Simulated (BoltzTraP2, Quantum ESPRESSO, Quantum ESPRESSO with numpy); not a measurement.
# CsH (invented, NiAs type): |S| of electrons against n = N_ionised, fitted and tested on a withheld row

System: CsH (invented, NiAs type), 2 Cs and 2 H in the cell, space group P6_3/mmc. Cell as run: a = 4.280, b = 4.280, c = 7.678 Å, angles 90.0, 90.0, 120.0°, 4 atoms. From the study “CsH (invented, NiAs type): polar coupling, polarons and model mobilities”.

Method: DFT PBEsol, scalar-relativistic, plane waves, PseudoDojo norm-conserving pseudopotentials (Quantum ESPRESSO 7.5). Settings shared by all rows: cutoff 72 Ry, fixed occupations. The relaxation-time mobilities include in-scattering, computed again from the inputs after a first pass without it. The continuum model cannot tell whether a carrier traps itself on a few atoms, as holes do in many halides and oxides. Two models stand side by side: the polaron model dresses the carrier and counts polar modes alone, while the relaxation-time model keeps the bare mass and adds acoustic and impurity scattering, so their mobilities need not agree. Hellwarth's formula also reads low where kT is well under the phonon energy, by about 3kT/2ħω. These are closed-form models on parabolic, isotropic bands, good for trends.

Parabolic valleys; elastic rates added, polar scattering with in-scattering (Rode's ladder).

The table, with one value held back:

```csv
n = N_ionised (cm⁻³),|S| of electrons (μV/K)
1.000e15,1053
1.000e16,856
1.000e17,662
1.000e18,?
1.000e19,276
1.000e20,98
```

Fit the rows given and predict the |S| of electrons at n = N_ionised = 1.000e18 cm⁻³.

**Law.** For a non-degenerate semiconductor the Seebeck coefficient moves by (k/e) ln 10 = 198 μV/K for each decade of carriers, a straight line in log10 n. Only rows with |S| over 200 μV/K (a picked bound, near the onset of degeneracy) and past any maximum of |S| are used. In symbols, S = c0 + c1 log10 n, with |S| of electrons in μV/K.

**Fit.** Least squares on 4 rows: the means are 16.75 for log10 n and 711.75 for the value; the sums about the means are Sxx = 8.75 and Sxy = -1698.25. So c1 = Sxy/Sxx = -194.09 and c0 = 711.75 − c1 × 16.75 = 3962.69.

```csv
n = N_ionised (cm⁻³),log10 n,computed,fit,computed − fit
1.000e15,15,1053,1051.3,1.7
1.000e16,16,856,857.2,-1.2
1.000e17,17,662,663.2,-1.2
1.000e19,19,276,275.0,1.0
```

The slope is -194 μV/K a decade, 98 % of the non-degenerate 198.

**Prediction.** At n = N_ionised = 1.000e18 cm⁻³, log10 n = 18, so the law predicts 469.1 μV/K. The computed value is 472 μV/K, 2.9 above the prediction (0.6 % of it). The row lies between fitted rows, so this is an interpolation. The miss is 2.3 times the rms residual of the fit, 1.3.

Wall times in the study that this comes from, which may hold more runs than are used here (PBEsol, CsH, 4 atoms), on shared hosts:

| program | run | k-mesh | cutoff | dense mesh | hardware | runs | wall time |
| --- | --- | --- | --- | --- | --- | --- | --- |
| Quantum ESPRESSO's pw.x | SCF | 6×6×4 | 72 Ry | – | 4 MPI ranks of Arm Neoverse V2 | 6 | 11 to 15 s each |
| Quantum ESPRESSO's pw.x | cell relaxation | 6×6×4 | 72 Ry | – | 4 MPI ranks of Arm Neoverse V2 | 1 | 2.4 min |
| Quantum ESPRESSO's pw.x | states at fixed density | 18×18×8 | 72 Ry | 18×18×8 | 4 MPI ranks of Arm Neoverse V2 | 1 | 2.4 min |
| Quantum ESPRESSO's pw.x | bands at fixed density | – | 72 Ry | – | 4 MPI ranks of Arm Neoverse V2 | 8 | 4.8 s to 2.7 min each |
| BoltzTraP2 | BoltzTraP2 interpolation and integration | – | – | 18×18×8 | 4 threads of Arm Neoverse V2 | 1 | 3.2 s |
| Quantum ESPRESSO's pw.x | relaxation of atoms | 6×6×4 | 72 Ry | – | 4 MPI ranks of Arm Neoverse V2 | 2 | 1.8 min each |
| Quantum ESPRESSO's ph.x | phonons by linear response | 6×6×4 | 72 Ry | – | 4 MPI ranks of Arm Neoverse V2 | 1 | 4.2 min |
| Quantum ESPRESSO's dynmat.x | zone-centre modes, IR and Raman | 6×6×4 | 72 Ry | – | 1 thread of Arm Neoverse V2 | 3 | 0.46 to 0.47 s each |

Each time is that of one step. Some steps read the files of earlier runs, which need not all be listed here.

[Launcher and loader lines and one remark on files are left out of these logs.]

[Logs are printed without paths, hosts, clocks, repeated set-up lines and the standing remarks that a program may print on its own settings, such as how far it seeks lower states.]

[Hosts, paths, dates, database ids (printed as entryN), source tags and the programs' standing remarks are cut or masked in the printed files.]
